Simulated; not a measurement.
# 1T-VSeTe monolayer in a perpendicular field

What dipole does a perpendicular field induce in the 1T-VSeTe monolayer? A positive field points along +c.

Program: an electronic-structure code. Level of theory: plane-wave DFT, PBE-D4, built-in PAW, in the first sound run; inputs show where later runs differ. Results are calculated unless marked as measured.

### Step 1. The structure

The cell holds 3 atoms: 1 Te, 1 V and 1 Se. Its edges and angles: a = 3.465 Å, b = 3.465 Å, c = 38.182 Å, α = 90.0°, β = 90.0°, γ = 120.0°. Vacuum lies along c.

Structure file:

```cif
data_structure
_symmetry_space_group_name_H-M 'P 1'
_symmetry_Int_Tables_number 1
_cell_length_a 3.4650
_cell_length_b 3.4650
_cell_length_c 38.1820
_cell_angle_alpha 90.000
_cell_angle_beta 90.000
_cell_angle_gamma 120.000
_cell_volume 397.01
loop_
_atom_site_label
_atom_site_type_symbol
_atom_site_fract_x
_atom_site_fract_y
_atom_site_fract_z
_atom_site_occupancy
Te1 Te 0.66667 0.33333 0.45309 1
V2 V 0.00000 0.00000 0.50354 1
Se3 Se 0.33333 0.66667 0.54691 1
```

### Step 2. Relaxation

The starting cell is a guess, so the in-plane lattice and the atoms are relaxed first, with the slab cut off from its images along the normal.

The input, input.yaml:

```yaml
crystal:
  lattice:
    - [3.465, 0.0, 0.0]
    - [-1.7325, 3.0007780241, 0.0]
    - [0.0, 0.0, 38.1820456046]
  atoms:
    - { symbol: Te, position: [0.6666666667, 0.3333333333, 0.4530925393] }
    - { symbol: V, position: [0.0, 0.0, 0.5035363063], spin: 1.0 }
    - { symbol: Se, position: [0.3333333333, 0.6666666667, 0.5469074607] }
  periodic: [true, true, false]
magnetization:
  spin_polarized: true
kpoints:
  mp_grid: { grid: [12, 12, 1] }
hamiltonian:
  xc: pbe
  dispersion: d4
scf:
  occupations: { method: fermi_dirac, width: 0.05 }
  convergence: { dr2_threshold: 1.0e-09 }
relax:
  f_tol: 0.004
  max_steps: 90
  cell: {}
output:
  write_potential: true
  write_density: true
  volumetric_format: npy
```

Started as:

```
> dft run input.yaml --threads 4 --pin off --max-ram 6144MiB --backend cpu --events-out ev --progress --plain --runs-dir out
```

Numbers of over 12 decimals in the logs are rounded to 6 here.

Output:

```text
Warning: relax.cell: scf.convergence.dr2_threshold = 1e-9 eV is looser than the 1.62626339157e-10 eV advised for a relaxation that steers and ends on the stress (1e-10 eV for each atom of the cell: 3, times the square of relax.cell.stress_2d_tol = 0.05 N/m over 13.6 Å (the atoms' height at the walk's start and 5 Å past either face), 3.681e-2 GPa, over a crystal's default 0.05). What an SCF threshold leaves in a stress goes as its square root, and in the free energy as the threshold itself, and one threshold admits the most on a small cell: [figures from the program's tests cut] Set scf.convergence.dr2_threshold to 1.62626339157e-10 eV or tighter. [rest of the remark cut]
Engine: dft, x86_64-unknown-linux-gnu
Pseudopotentials: kind: paw
Pseudopotential: Te, paw, valence charge 16, recommended cutoff 420 eV (normal), Te.paw
Pseudopotential: V, paw, valence charge 13, recommended cutoff 420 eV (normal), V.paw
Pseudopotential: Se, paw, valence charge 16, recommended cutoff 420 eV (normal), Se.paw
Functional definition: PBE
  parameter kappa = 0.804
  parameter beta = 0.066725
  exchange = pbe_x(kappa = kappa, mu = beta*pi^2/3)
  correlation = pbe_c(beta = beta)
Crystal: 3 atoms, lattice volume = 397.005 Å³
Basis set: ecut = 420 eV, 7729 PW (Γ), exchange–correlation on 48×48×512 points (8 copies of the dense FFT grid, shifted against one another)
Bands: 28, of which v1, the nominal top of the filled ones, is band 23 counted from 1 (22 counted from 0)
Symmetry: 6 space group operations
Space group: P3m1 (ITA 156), of the structure as read, at distance tolerance 7.3e-5 Å
Magnetic group: BNS 156.49 (UNI 1279), of the structure as read, at distance tolerance 7.3e-5 Å
k-points: 19 of 144 (time reversal used)
Non-local potential: Te, projectors of the file, l = 0: 2, l = 1: 2, l = 2: 2, l = 3: 2
Non-local potential: V, projectors of the file, l = 0: 3, l = 1: 2, l = 2: 3, l = 3: 1
Non-local potential: Se, projectors of the file, l = 0: 2, l = 1: 2, l = 2: 3, l = 3: 1
PAW form: soft (Blöchl's): semilocal exchange-correlation on the pseudo side does not see the compensation charge
PAW one-centre angular grid: Te, 590 points (default); XC on 64 Gauss nodes
PAW one-centre angular grid: V, 590 points (default); XC on 64 Gauss nodes
PAW one-centre angular grid: Se, 590 points (default); XC on 64 Gauss nodes
Initial density: superposition of atomic densities (neutral atoms: chi_scale 0, normalization atom)
Starting moments: Σ|m| = 1 μB on 1 of 3 sites
Initial wavefunctions: pseudopotential atomic-orbital guess
Functional: x = pbe(κ = 0.804, μ = 0.219515), c = pbe(β = 0.066725)
SCF iter   1: F=—  HF=-15364.088742 eV  |F-HF|=—  |Δ(HF+E_count)|=         —  Δρ=8.25e-3 (↑8.25e-3 ↓6.75e-3)  dr2=2.45e0  dr2_m=2.11e-2  M=0.777 μB ∫|m|=1.025 μB  β_m=0.30  ethr=3.10e-3  ⟨swp⟩=16.8  Hψ=7669  notcnv=0
Mixer restart at iter 1: flushing history
preconditioner: auto → LDOS  [metal: Δε(μ)=0.067 eV  Ē_g=7.196 eV  σ=0.050 eV  W_gap=0.32  n_scr=22 (ndim 8)  ℏωp=7.7 eV  f_vac=0.793  D(μ)=1.62/eV (n_scr^D=10)]
spin=Collinear: LDOS preconditioning applied to the charge; magnetization (m = ρ↑ − ρ↓) channel mixes plain (no charge-response kernel on spin).
SCF iter   2: F=—  HF=-15363.700016 eV  |F-HF|=—  |Δ(HF+E_count)|=   3.89e-1  Δρ=4.53e-3 (↑4.53e-3 ↓4.17e-3)  dr2=4.97e-1  dr2_m=9.04e-3  M=0.801 μB ∫|m|=1.051 μB  β_m=0.41  ethr=3.10e-3  ⟨swp⟩=3.6  Hψ=2025  notcnv=0  defer=1
SCF iter   3: F=—  HF=-15363.649877 eV  |F-HF|=—  |Δ(HF+E_count)|=   5.01e-2  Δρ=1.98e-3 (↑1.61e-3 ↓1.98e-3)  dr2=3.35e-2  dr2_m=2.34e-3  M=0.830 μB ∫|m|=1.084 μB  β_m=0.52  ethr=1.10e-3  ⟨swp⟩=4.1  Hψ=1879  notcnv=0  defer=1
SCF iter   4: F=—  HF=-15363.669482 eV  |F-HF|=—  |Δ(HF+E_count)|=         —  Δρ=1.85e-3 (↑1.85e-3 ↓1.78e-3)  dr2=2.41e-3  dr2_m=1.11e-2  M=0.927 μB ∫|m|=1.229 μB  β_m=0.52  ethr=7.44e-5  ⟨swp⟩=3.7  Hψ=2319  notcnv=0  defer=1
SCF iter   5: F=—  HF=-15363.673899 eV  |F-HF|=—  |Δ(HF+E_count)|=   4.42e-3  Δρ=1.44e-3 (↑1.44e-3 ↓1.37e-3)  dr2=3.88e-4  dr2_m=7.02e-3  M=0.957 μB ∫|m|=1.283 μB  β_m=0.26  ethr=5.37e-6  ⟨swp⟩=3.0  Hψ=2313  notcnv=0
SCF iter   6: F=—  HF=-15363.674623 eV  |F-HF|=—  |Δ(HF+E_count)|=   7.24e-4  Δρ=8.04e-4 (↑7.88e-4 ↓8.04e-4)  dr2=3.71e-4  dr2_m=2.23e-3  M=0.979 μB ∫|m|=1.326 μB  β_m=0.57  ethr=8.62e-7  ⟨swp⟩=3.1  Hψ=2345  notcnv=0
SCF iter   7: F=—  HF=-15363.675289 eV  |F-HF|=—  |Δ(HF+E_count)|=         —  Δρ=1.34e-4 (↑1.34e-4 ↓1.05e-4)  dr2=2.90e-5  dr2_m=3.81e-5  M=1.018 μB ∫|m|=1.405 μB  β_m=0.57  ethr=8.25e-7  ⟨swp⟩=3.1  Hψ=2517  notcnv=0
SCF iter   8: F=—  HF=-15363.675338 eV  |F-HF|=—  |Δ(HF+E_count)|=   4.85e-5  Δρ=4.65e-5 (↑3.39e-5 ↓4.65e-5)  dr2=5.35e-6  dr2_m=1.99e-6  M=1.020 μB ∫|m|=1.411 μB  β_m=0.79  ethr=6.44e-8  ⟨swp⟩=3.1  Hψ=1983  notcnv=0
SCF iter   9: F=—  HF=-15363.675372 eV  |F-HF|=—  |Δ(HF+E_count)|=   3.44e-5  Δρ=3.08e-5 (↑3.08e-5 ↓1.25e-5)  dr2=1.59e-6  dr2_m=1.61e-6  M=1.020 μB ∫|m|=1.411 μB  β_m=0.76  ethr=1.19e-8  ⟨swp⟩=3.0  Hψ=2291  notcnv=0
SCF iter  10: F=—  HF=-15363.675372 eV  |F-HF|=—  |Δ(HF+E_count)|=   3.01e-7  Δρ=5.11e-6 (↑5.11e-6 ↓1.87e-6)  dr2=5.64e-8  dr2_m=3.84e-8  M=1.020 μB ∫|m|=1.412 μB  β_m=0.88  ethr=3.53e-9  ⟨swp⟩=3.1  Hψ=2283  notcnv=0
SCF iter  11: F=—  HF=-15363.675373 eV  |F-HF|=—  |Δ(HF+E_count)|=   3.34e-7  Δρ=1.36e-6 (↑1.36e-6 ↓9.02e-7)  dr2=7.10e-9  dr2_m=3.26e-9  M=1.020 μB ∫|m|=1.412 μB  β_m=0.86  ethr=1.25e-10  ⟨swp⟩=3.9  Hψ=2571  notcnv=0
SCF iter  12: F=—  HF=-15363.675373 eV  |F-HF|=—  |Δ(HF+E_count)|=   8.96e-9  Δρ=5.46e-7 (↑5.46e-7 ↓3.91e-7)  dr2=2.82e-9  dr2_m=5.18e-10  M=1.020 μB ∫|m|=1.412 μB  β_m=0.75  ethr=1.58e-11  ⟨swp⟩=3.3  Hψ=2373  notcnv=0
SCF iter  13: F=—  HF=-15363.675373 eV  |F-HF|=—  |Δ(HF+E_count)|=   3.14e-9  Δρ=1.64e-7 (↑1.64e-7 ↓1.30e-7)  dr2=1.64e-10  dr2_m=5.52e-11  M=1.020 μB ∫|m|=1.412 μB  β_m=0.79  ethr=6.27e-12  ⟨swp⟩=3.0  Hψ=2312  notcnv=0
SCF iter  14: F=-15363.675373 eV  HF=-15363.675373 eV  |F-HF|=9.62e-10  |Δ(HF+E_count)|=   4.43e-9  Δρ=8.74e-8 (↑8.74e-8 ↓3.91e-8)  dr2=5.45e-11  dr2_m=8.87e-12  M=1.020 μB ∫|m|=1.412 μB  ethr=1.00e-12  ⟨swp⟩=7.5  Hψ=6950  notcnv=0
SCF 1 converged in 14 iterations: F = -15363.675373 eV  dr2 = 5.45e-11
  greatest PAW one-centre occupation: 1.000 electrons in one spin orbital (limit 2), on the Se atom at site 2 (counted from 0), in its partial waves of l = 2
[...]
SCF iter   9: F=—  HF=-15363.906797 eV  |F-HF|=—  |Δ(HF+E_count)|=   1.61e-8  Δρ=2.25e-7 (↑1.34e-7 ↓2.25e-7)  dr2=1.97e-10  dr2_m=8.12e-11  M=0.873 μB ∫|m|=1.136 μB  β_m=0.78  ethr=2.94e-12  ⟨swp⟩=3.8  Hψ=2444  notcnv=0
SCF iter  10: F=-15363.906797 eV  HF=-15363.906797 eV  |F-HF|=2.55e-10  |Δ(HF+E_count)|=   1.29e-9  Δρ=7.99e-8 (↑7.99e-8 ↓5.47e-8)  dr2=2.89e-11  dr2_m=1.15e-11  M=0.873 μB ∫|m|=1.136 μB  ethr=1.00e-12  ⟨swp⟩=6.9  Hψ=7230  notcnv=0
SCF 3 converged in 10 iterations: F = -15363.906797 eV  dr2 = 2.89e-11
relax step   3: F+E_penalty+E_count = -15363.90679735 eV  Δ(F+E_penalty+E_count) = -1.261e-2 eV  max|allowed force component| = 6.749e-2 eV/Å  Δτ_max = 0.0444 Å  P = -0.293 N/m  Ω = 392.887 Å³  energy of the carried Pulay correction = +1.273e-4 eV  fix = [c, alpha, beta]  reactions: c -0.000 N/m  (10 SCF iters, accepted)
[...]
relax step   4: F+E_penalty+E_count = -15363.90738564 eV  Δ(F+E_penalty+E_count) = -5.883e-4 eV  max|allowed force component| = 1.390e-2 eV/Å  Δτ_max = 0.0044 Å  P = -0.071 N/m  Ω = 391.990 Å³  energy of the carried Pulay correction = +1.551e-4 eV  fix = [c, alpha, beta]  reactions: c -0.000 N/m  (10 SCF iters, accepted)
[...]
relax step   5: F+E_penalty+E_count = -15363.90744164 eV  Δ(F+E_penalty+E_count) = -5.601e-5 eV  max|allowed force component| = 7.834e-3 eV/Å  Δτ_max = 0.0005 Å  P = -0.013 N/m  Ω = 391.499 Å³  energy of the carried Pulay correction = +1.705e-4 eV  fix = [c, alpha, beta]  reactions: c -0.000 N/m  (8 SCF iters, accepted)
[...]
relax step   6: F+E_penalty+E_count = -15363.90745240 eV  Δ(F+E_penalty+E_count) = -1.076e-5 eV  max|allowed force component| = 3.347e-3 eV/Å  Δτ_max = 0.0007 Å  P = -0.005 N/m  Ω = 391.328 Å³  energy of the carried Pulay correction = +1.758e-4 eV  fix = [c, alpha, beta]  reactions: c -0.000 N/m  (6 SCF iters, accepted)
Initial wavefunctions: pseudopotential atomic-orbital guess (no wavefunctions were taken with the density)
iter 1 solved again at ethr=2.08e-7 eV; its pass at ethr=3.10e-3 eV (dr2=9.35e-5 eV) is discarded
SCF iter   1: F=—  HF=-15363.907252 eV  |F-HF|=—  |Δ(HF+E_count)|=         —  Δρ=3.78e-6 (↑3.78e-6 ↓3.77e-6)  dr2=7.61e-8  dr2_m=2.73e-9  M=0.861 μB ∫|m|=1.111 μB  β_m=0.65  ethr=2.08e-7  ⟨swp⟩=6.2  Hψ=11705  notcnv=0
preconditioner: auto → LDOS  [metal: Δε(μ)=0.095 eV  Ē_g=7.192 eV  σ=0.050 eV  W_gap=0.41  n_scr=18 (ndim 8)  ℏωp=7.7 eV  f_vac=0.806  D(μ)=1.19/eV (n_scr^D=8)]
spin=Collinear: LDOS preconditioning applied to the charge; magnetization (m = ρ↑ − ρ↓) channel mixes plain (no charge-response kernel on spin).
SCF iter   2: F=—  HF=-15363.907259 eV  |F-HF|=—  |Δ(HF+E_count)|=   6.77e-6  Δρ=2.39e-6 (↑2.39e-6 ↓1.65e-6)  dr2=3.80e-8  dr2_m=1.34e-9  M=0.861 μB ∫|m|=1.111 μB  β_m=0.51  ethr=1.69e-10  ⟨swp⟩=4.8  Hψ=3052  notcnv=0
SCF iter   3: F=—  HF=-15363.907259 eV  |F-HF|=—  |Δ(HF+E_count)|=   6.06e-9  Δρ=7.68e-7 (↑7.68e-7 ↓7.39e-7)  dr2=4.02e-9  dr2_m=5.07e-11  M=0.861 μB ∫|m|=1.111 μB  β_m=0.59  ethr=8.44e-11  ⟨swp⟩=3.1  Hψ=1756  notcnv=0
SCF iter   4: F=—  HF=-15363.907259 eV  |F-HF|=—  |Δ(HF+E_count)|=   1.64e-8  Δρ=1.64e-7 (↑1.64e-7 ↓1.62e-7)  dr2=1.60e-10  dr2_m=6.38e-12  M=0.861 μB ∫|m|=1.111 μB  β_m=0.59  ethr=8.93e-12  ⟨swp⟩=3.4  Hψ=2304  notcnv=0
SCF iter   5: F=-15363.907259 eV  HF=-15363.907259 eV  |F-HF|=4.02e-9  |Δ(HF+E_count)|=   7.08e-9  Δρ=2.03e-7 (↑2.03e-7 ↓1.45e-7)  dr2=6.92e-10  dr2_m=6.17e-12  M=0.861 μB ∫|m|=1.111 μB  ethr=1.00e-12  ⟨swp⟩=11.7  Hψ=8046  notcnv=0
SCF 7 converged in 5 iterations: F = -15363.907259 eV  dr2 = 6.92e-10
relax step   7: F+E_penalty+E_count = -15363.90725905 eV  Δ(F+E_penalty+E_count) = +1.934e-4 eV  max|allowed force component| = 3.310e-3 eV/Å  Δτ_max = 0.0000 Å  P = -0.003 N/m  Ω = 391.328 Å³  fix = [c, alpha, beta]  reactions: c -0.000 N/m  stress off target by 2.75e-3 N/m on what of the cell is left free  SCF on the basis re-selected at this cell (its energy is not comparable with the rows above)  (5 SCF iters)
basis re-selected at this cell: Δ(F+E_penalty+E_count) = +1.934e-4 eV, ΔP = +0.002 N/m vs the last step (what re-selecting the basis moved, of the pressure what is left beyond the Pulay correction that the steps carried, after the strain that the cell walked since its last selection, with what the two solves' SCF thresholds leave and, on support functions, any second-order correction that the steps lacked; it is no m [...]
WARN: The output density's exchange-correlation potential varies sharply where the density is thin. Do not read a vacuum level from v_tot or v_xc, or from such a field of the output density. On a cell that repeats whose density bears no net charge and no dipole along the vacuum's axis use v_es (v_loc + v_h of the components); under efield.dipole_correction with no amplitude use v_es + v_field, which holds any externa [...]
SCF converged after 5 iterations
Magnetization: 0.8614 μB (22.9307 up, 22.0693 down)
Absolute magnetization: 1.1112 μB (∫|ρ↑−ρ↓|, with the PAW one-centre terms)
Spin contamination: 0.0377 ħ² per cell (⟨S²⟩ above its minimum at these occupations)
Per-site moments (μB) at R_I (Å): [(-0.052914, 1.115064), (0.802157, 1.019082), (-0.020142, 1.019082)]
Free energy (F): -15363.907259 eV
Harris-Foulkes:  -15363.907259 eV  (|F-HF|=4.02e-9)
Internal energy: -15363.896823 eV  (E = F + TS)
E sigma→0 (E₀):  -15363.902041 eV
Entropy (-TS):   -0.010436 eV (-3.479 meV/atom)
Fermi energy:    -4.664844 eV
--- Per-component energies (eV) ---
  E_band       = -1501.375617
  E_kinetic    = 635.559530
  E_local      = -144791.336294  (includes V_loc(G=0)·N_el)
  E_nonlocal   = -950.573164
  E_hartree    = 72166.224102
  E_xc         = -359.147618
  E_vxc        = -367.924435  (∫ρ·V_xc dr)
  E_paw        = -7686.968400  (= ΣΔE_a)
  E_vpaw       = -359.546568  (= ΣTr[D̂ρ^β])
  E_aug_tail   = -0.000486  (compensation charges beyond the density's cutoff)
  E_ewald      = 65623.312898
  E_disp       = -0.967391  (pairwise vdW)
  E_smearing   = -0.010436  (= −TS)
  E_closure    = -0.000000  (closes the sum)
  Σ components = -15363.907259   (vs F -15363.907259, Δ=0.00e0)
--- Forces (eV/Å), atoms counted from 1 ---
  atom   1  Te     0.00000000    -0.00000000    -0.00191844
  atom   2  V      0.00000000     0.00000000     0.00330924
  atom   3  Se     0.00000000     0.00000000    -0.00139170
  max |Σ_I F_I| component: 8.99e-7 eV/Å
--- 2D stress c σ (N/m, compression-positive) ---
       -0.002748       0.000000      -0.000000
        0.000000      -0.002748      -0.000000
       -0.000000      -0.000000      -0.000000
  P = ½ c Tr σ = -0.0027 N/m
--- Band table (eV; the first three rows and the last of 38) ---
  k-point 0 ↑: bands = [... 19 lower, -7.0017, -5.2133, -5.2133, -4.9261, -3.3221, -3.3221, -1.2670, -1.2670, ... 1 higher]
  k-point 1 ↑: bands = [... 19 lower, -6.6489, -5.4077, -5.3113, -4.9899, -3.6169, -3.3228, -1.8643, -1.4149, ... 1 higher]
  k-point 2 ↑: bands = [... 19 lower, -6.5317, -6.1694, -5.5084, -5.1103, -3.9779, -3.4136, -2.6889, -1.6840, ... 1 higher]
  k-point 18 ↓: bands = [... 19 lower, -8.0889, -7.2246, -7.1201, -3.7159, -3.5470, -3.5347, -2.4995, -1.9770, ... 1 higher]
  the weakly bound empty levels are not read free of the cell's end (no_gap_told)
--- Relaxed structure (6 steps of the walk, 6 accepted, 1 SCFs on fresh bases) ---
  F+E_penalty+E_count = -15363.90725905 eV   max|allowed force component| = 3.310e-3 eV/Å   (the final SCF, on the basis selected at the relaxed cell)
  cell:  # Å, volume = 391.3281 Å³
    - [3.440136, 0, 0]
    - [-1.720068, 2.979245, 0]
    - [0, 0, 38.1820456046]
  atoms:
    - { symbol: Te, position: [0.666667, 0.333333, 0.456336] }
    - { symbol: V, position: [8.665077927707495e-19, 3.8821150030833566e-19, 0.504361] }
    - { symbol: Se, position: [0.333333, 0.666667, 0.542839] }
```

Run time: 67 s. Hardware: 4 threads of Intel Xeon Platinum 8488C (Sapphire Rapids), shared host; peak memory 0.97 GiB; 4.1 min of CPU time.

The steps of the relaxation:

```
step  energy less that of the first step (eV)  largest force component (eV/Å)  volume (Å³)
   1                                   0.0000                          1.6929       397.01
   2                                  -0.2188                          0.3812       394.68
   3                                  -0.2314                          0.0675       392.89
   4                                  -0.2320                          0.0139       391.99
   5                                  -0.2321                          0.0078       391.50
   6                                  -0.2321                          0.0033       391.33
  7*                                  -0.2319                          0.0033       391.33
```

Relaxation steps marked * repeat the geometry before them on a plane-wave basis chosen anew for their cell, so energy and pressure can jump there.

The run keeps the 6 symmetry operations that it works with, so distortions that break them were not tested.

```
cell as run  before  after  change
      a (Å)   3.465  3.440  -0.7 %
      b (Å)   3.465  3.440  -0.7 %
```

The atoms that moved most (Å, along periodic axes as changes of fractional coordinates times the final cell, across vacuum about the mean position):

```
atom     dx     dy      dz  length
 Se3  0.000  0.000  -0.155   0.155
 Te1  0.000  0.000   0.124   0.124
  V2  0.000  0.000   0.031   0.031
```

Final coordinates:

```xyz
3
Lattice="3.4401 0.0000 0.0000 -1.7201 2.9792 0.0000 0.0000 0.0000 38.1820" Properties=species:S:1:pos:R:3
Te    1.7201    0.9931   17.4238
V     0.0000    0.0000   19.2575
Se    0.0000    1.9862   20.7267
```

Numbers from this step:

```yaml
energy_at_zero_smearing: -15363.9020 eV
total_moment: 0.8614 μB
site_moments: -0.05291, 0.8022, -0.02014 μB
```

Site moment by atom:

```
atom  site moment (μB)
 Te1            -0.053
  V2             0.802
 Se3            -0.020
```

The lattice constant a goes from 3.465 to 3.440 Å.

[end of part 1 of 4]

[Logs are printed without paths, hosts, clocks, repeated set-up lines and the standing remarks that a program may print on its own settings, such as how far it seeks lower states.]

[Hosts, paths, dates, database ids (printed as entryN), source tags and the programs' standing remarks are cut or masked in the printed files.]

[Maps of the electrostatic potential energy from the program leave out the sawtooth potential of an applied field or a dipole correction, so their vacuum need not be flat; planar profiles and work functions include it.]
